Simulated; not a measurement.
# Cu(111) / 1 layer Ni(111) / Cu(111): resistance against film thickness, part 3 of 3

Aim: what a thin film of another metal adds to the resistance, first Cu(111) / 1 layer Ni(111) / Cu(111).

unnamed code; plane-wave DFT, PBE, PAW files, collinear spin; ballistic transport by layer matching (Landauer), zero bias; PAW set soft_1.

So far. Step 9 (With 8 layers, k-mesh 17×17×1, film layers 8): The conductance of the junction is 8.2e14 S/m², 1.8 % over the 8.0e14 S/m² of the last finished run, within the error estimates, leads' steps apart, of 2.1 and 2.1 %.

### Step 10. With 9 layers, k-mesh 17×17×1, film layers 9

The stack now holds 9 film layers; the k-mesh follows the cell, and the energies span -0.27 to 0.27 eV.

System of this step: Cu(111) / 9 layers Ni(111) / Cu(111). The cell holds 18 atoms: 9 Cu and 9 Ni. Its edges and angles: a = 2.556 Å, b = 2.556 Å, c = 36.185 Å, α = 90.0°, β = 90.0°, γ = 120.0°. It derives from Cu and Ni. Regions: lead, 9 atoms (9 Cu); films, 9 atoms (9 Ni). The structure is stacked along c, and the current runs across the ab planes.

Contents of input.yaml:

```yaml
crystal:
  lattice:
    - [2.5561627297, 0.0, 0.0]
    - [-1.2780813649, 2.2137018601, 0.0]
    - [0.0, 0.0, 36.1852190098]
  atoms:
    - { symbol: Cu, position: [0.0, 0.0, 0.0288390977] }
    - { symbol: Cu, position: [0.3333333333, 0.6666666667, 0.086517293] }
    - { symbol: Cu, position: [0.6666666667, 0.3333333333, 0.1441954883] }
    - { symbol: Cu, position: [0.0, 0.0, 0.2018736836] }
    - { symbol: Ni, position: [0.3333333333, 0.6666666667, 0.2574292391], spin: 1.0 }
    - { symbol: Ni, position: [0.6666666667, 0.3333333333, 0.3108621549], spin: 1.0 }
    - { symbol: Ni, position: [0.0, 0.0, 0.3642950707], spin: 1.0 }
    - { symbol: Ni, position: [0.3333333333, 0.6666666667, 0.4177279865], spin: 1.0 }
    - { symbol: Ni, position: [0.6666666667, 0.3333333333, 0.4711609023], spin: 1.0 }
    - { symbol: Ni, position: [0.0, 0.0, 0.5245938182], spin: 1.0 }
    - { symbol: Ni, position: [0.3333333333, 0.6666666667, 0.578026734], spin: 1.0 }
    - { symbol: Ni, position: [0.6666666667, 0.3333333333, 0.6314596498], spin: 1.0 }
    - { symbol: Ni, position: [0.0, 0.0, 0.6848925656], spin: 1.0 }
    - { symbol: Cu, position: [0.3333333333, 0.6666666667, 0.7404481211] }
    - { symbol: Cu, position: [0.6666666667, 0.3333333333, 0.7981263164] }
    - { symbol: Cu, position: [0.0, 0.0, 0.8558045117] }
    - { symbol: Cu, position: [0.3333333333, 0.6666666667, 0.913482707] }
    - { symbol: Cu, position: [0.6666666667, 0.3333333333, 0.9711609023] }
magnetization:
  spin_polarized: true
kpoints:
  mp_grid: { grid: [17, 17, 1] }
hamiltonian:
  xc: pbe
  pseudopotentials: { kind: paw, paw: { folder: soft_1 } }
scf:
  occupations: { method: fermi_dirac, width: 0.1 }
output:
  transmission:
    leads: [[0, 1]]
    kmesh: [32, 32]
    e_range: [-0.27, 0.27]
    de: 0.036
  write_potential: true
  write_density: true
  volumetric_format: npy
```

On the command line:

```sh
> dft run input.yaml --threads 4 --pin off --max-ram 15360MiB --backend cpu --events-out ev --progress --plain --runs-dir out
```

The job ended after 4.5 min (4 threads of Intel Xeon Platinum 8375C at 2.90GHz (Ice Lake), shared host; peak memory 2.5 GiB; 17 min of CPU time).

Numbers from this step:

```
free energy                                                                : -112184.1367 eV
energy at zero smearing                                                    : -112183.8480 eV
Fermi energy                                                               : 17.05 eV
magnetization                                                              : 5.292 μB
absolute magnetization                                                     : 6.094 μB
step of the lead's potential                                               : 5 meV
conductance of the junction                                                : 8.02e14 S/m²
junction conductance per cell                                              : 0.5856 G₀
estimated errors of the junction's conductance                             : 0.2, 0.3, 2.3, 2.3, 0.2 % (energy step, band edges, k-mesh, leads' steps, distance from neutral)
area resistance that the stack adds (contact term taken off, spin by spin) : 0.3209 fΩ m²
```

Per spin. Table of transmission, zone mean by energy, zero at the Fermi level:

```
energy (eV)   T up  T down
     -0.270  0.551   0.512
     -0.234  0.545   0.533
     -0.198  0.567   0.526
     -0.162  0.571   0.536
     -0.126  0.575   0.567
     -0.090  0.581   0.588
     -0.054  0.585   0.595
     -0.018  0.590   0.605
      0.018  0.601   0.573
      0.054  0.598   0.546
      0.090  0.616   0.545
      0.126  0.629   0.551
      0.162  0.634   0.543
      0.198  0.632   0.518
      0.234  0.637   0.494
      0.270  0.633   0.490
```

The conductance of the junction is 8.0e14 S/m², 1.7 % under the 8.2e14 S/m² of the last finished run, within the error estimates, leads' steps apart, of 2.1 and 2.3 %.

### Step 11. With 10 layers, k-mesh 17×17×1, film layers 10

The stack now holds 10 film layers; the k-mesh follows the cell, and the energies span -0.27 to 0.27 eV.

System of this step: Cu(111) / 10 layers Ni(111) / Cu(111). The cell holds 18 atoms: 8 Cu and 10 Ni. Its edges and angles: a = 2.556 Å, b = 2.556 Å, c = 36.032 Å, α = 90.0°, β = 90.0°, γ = 120.0°. It derives from Cu and Ni. Regions: lead, 8 atoms (8 Cu); films, 10 atoms (10 Ni). The structure is stacked along c, and the current runs across the ab planes.

input.yaml, the sections that differ from step 10:

```yaml
crystal:
  lattice:
    - [2.5561627297, 0.0, 0.0]
    - [-1.2780813649, 2.2137018601, 0.0]
    - [0.0, 0.0, 36.0316026416]
  atoms:
    - { symbol: Cu, position: [0.0, 0.0, 0.0289620496] }
    - { symbol: Cu, position: [0.3333333333, 0.6666666667, 0.0868861489] }
    - { symbol: Cu, position: [0.6666666667, 0.3333333333, 0.1448102482] }
    - { symbol: Cu, position: [0.0, 0.0, 0.2027343475] }
    - { symbol: Ni, position: [0.3333333333, 0.6666666667, 0.2585267575], spin: 1.0 }
    - { symbol: Ni, position: [0.6666666667, 0.3333333333, 0.312187478], spin: 1.0 }
    - { symbol: Ni, position: [0.0, 0.0, 0.3658481986], spin: 1.0 }
    - { symbol: Ni, position: [0.3333333333, 0.6666666667, 0.4195089192], spin: 1.0 }
    - { symbol: Ni, position: [0.6666666667, 0.3333333333, 0.4731696397], spin: 1.0 }
    - { symbol: Ni, position: [0.0, 0.0, 0.5268303603], spin: 1.0 }
    - { symbol: Ni, position: [0.3333333333, 0.6666666667, 0.5804910808], spin: 1.0 }
    - { symbol: Ni, position: [0.6666666667, 0.3333333333, 0.6341518014], spin: 1.0 }
    - { symbol: Ni, position: [0.0, 0.0, 0.687812522], spin: 1.0 }
    - { symbol: Ni, position: [0.3333333333, 0.6666666667, 0.7414732425], spin: 1.0 }
    - { symbol: Cu, position: [0.6666666667, 0.3333333333, 0.7972656525] }
    - { symbol: Cu, position: [0.0, 0.0, 0.8551897518] }
    - { symbol: Cu, position: [0.3333333333, 0.6666666667, 0.9131138511] }
    - { symbol: Cu, position: [0.6666666667, 0.3333333333, 0.9710379504] }
# magnetization, kpoints, hamiltonian, scf, output: as in step 10
```

The job ended after 4.4 min (4 threads; peak memory 2.6 GiB).

Numbers from this step:

* free energy: -111398.6679 eV
* energy at zero smearing: -111398.3576 eV
* Fermi energy: 17.13 eV
* magnetization: 5.916 μB
* absolute magnetization: 6.805 μB
* step of the lead's potential: 4.9 meV
* lead conductance per cell: 0.7895 G₀
* conductance of the junction: 7.97e14 S/m²
* junction conductance per cell: 0.5822 G₀
* estimated errors of the junction's conductance: 0, 1, 2.3, 3.7, 0.8 % (energy step, band edges, k-mesh, leads' steps, distance from neutral)
* area resistance that the stack adds (contact term taken off, spin by spin): 0.3266 fΩ m²

Per spin. The transmission, zone mean by energy, zero at the Fermi level:

| energy (eV) | T up | T down |
| --- | --- | --- |
| -0.270 | 0.556 | 0.507 |
| -0.234 | 0.547 | 0.548 |
| -0.198 | 0.560 | 0.517 |
| -0.162 | 0.571 | 0.525 |
| -0.126 | 0.579 | 0.595 |
| -0.090 | 0.585 | 0.557 |
| -0.054 | 0.585 | 0.547 |
| -0.018 | 0.593 | 0.540 |
| 0.018 | 0.600 | 0.585 |
| 0.054 | 0.607 | 0.599 |
| 0.090 | 0.625 | 0.565 |
| 0.126 | 0.626 | 0.547 |
| 0.162 | 0.630 | 0.514 |
| 0.198 | 0.630 | 0.486 |
| 0.234 | 0.639 | 0.497 |
| 0.270 | 0.636 | 0.479 |

The conductance of the junction is 8.0e14 S/m², 0.59 % under the 8.0e14 S/m² of the last finished run, within the error estimates, leads' steps apart, of 2.3 and 2.3 %.

### Step 12. All levels side by side

Times are for 4 threads of Intel Xeon Platinum 8375C at 2.90GHz (Ice Lake), shared host. The runs compared:

| no. | film layers | area resistance that the stack adds (contact term taken off, spin by spin) (fΩ m²) | conductance of the junction (S/m²) | time | memory (GiB) |
| --- | --- | --- | --- | --- | --- |
| 1 | 1 | 0.272 | 8.35e14 | 3.4 min | 1.3 |
| 2 | 2 | 0.3197 | 7.79e14 | 2.2 min | 1.4 |
| 3 | 3 | 0.3135 | 7.92e14 | 2.4 min | 1.4 |
| 4 | 4 | 0.2798 | 8.30e14 | 2.3 min | 1.4 |
| 5 | 5 | 0.2903 | 8.23e14 | 3.3 min | 1.9 |
| 6 | 6 | 0.3153 | 8.04e14 | 3.1 min | 1.9 |
| 7 | 7 | 0.3195 | 8.01e14 | 3.2 min | 1.9 |
| 8 | 8 | 0.3007 | 8.16e14 | 4.8 min | 2.6 |
| 9 | 9 | 0.3209 | 8.02e14 | 4.5 min | 2.5 |
| 10 | 10 | 0.3266 | 7.97e14 | 4.4 min | 2.6 |

### Step 13. Summary of results

```json
{
  "area resistance, 1 layer": "0.272 fΩ m²",
  "area resistance, 2 layers": "0.320 fΩ m²",
  "area resistance, 3 layers": "0.314 fΩ m²",
  "area resistance, 4 layers": "0.280 fΩ m²",
  "area resistance, 5 layers": "0.290 fΩ m²",
  "area resistance, 6 layers": "0.315 fΩ m²",
  "area resistance, 7 layers": "0.319 fΩ m²",
  "area resistance, 8 layers": "0.301 fΩ m²",
  "area resistance, 9 layers": "0.321 fΩ m²",
  "area resistance, 10 layers": "0.327 fΩ m²"
}
```

The stack adds 0.27 fΩ m² with 1 layer and 0.33 fΩ m² with 10. Between 2 and 10 layers it doesn't move one way: it lies between 0.280 (at 4) and 0.327 fΩ m² (at 10), and 1 of the steps exceeds the two runs' error estimates together. Atoms sit on ideal sites and aren't relaxed. One magnetic start was tried, and the two spins conduct in parallel without mixing. Ni(111) is stretched by 2.6 % in plane to fit Cu(111). 1 further run is left out: refused by the program, or repeats without effect or without named leads.

[Logs are printed without paths, hosts, clocks, repeated set-up lines and the standing remarks that a program may print on its own settings, such as how far it seeks lower states.]

[Hosts, paths, dates, database ids (printed as entryN), source tags and the programs' standing remarks are cut or masked in the printed files.]
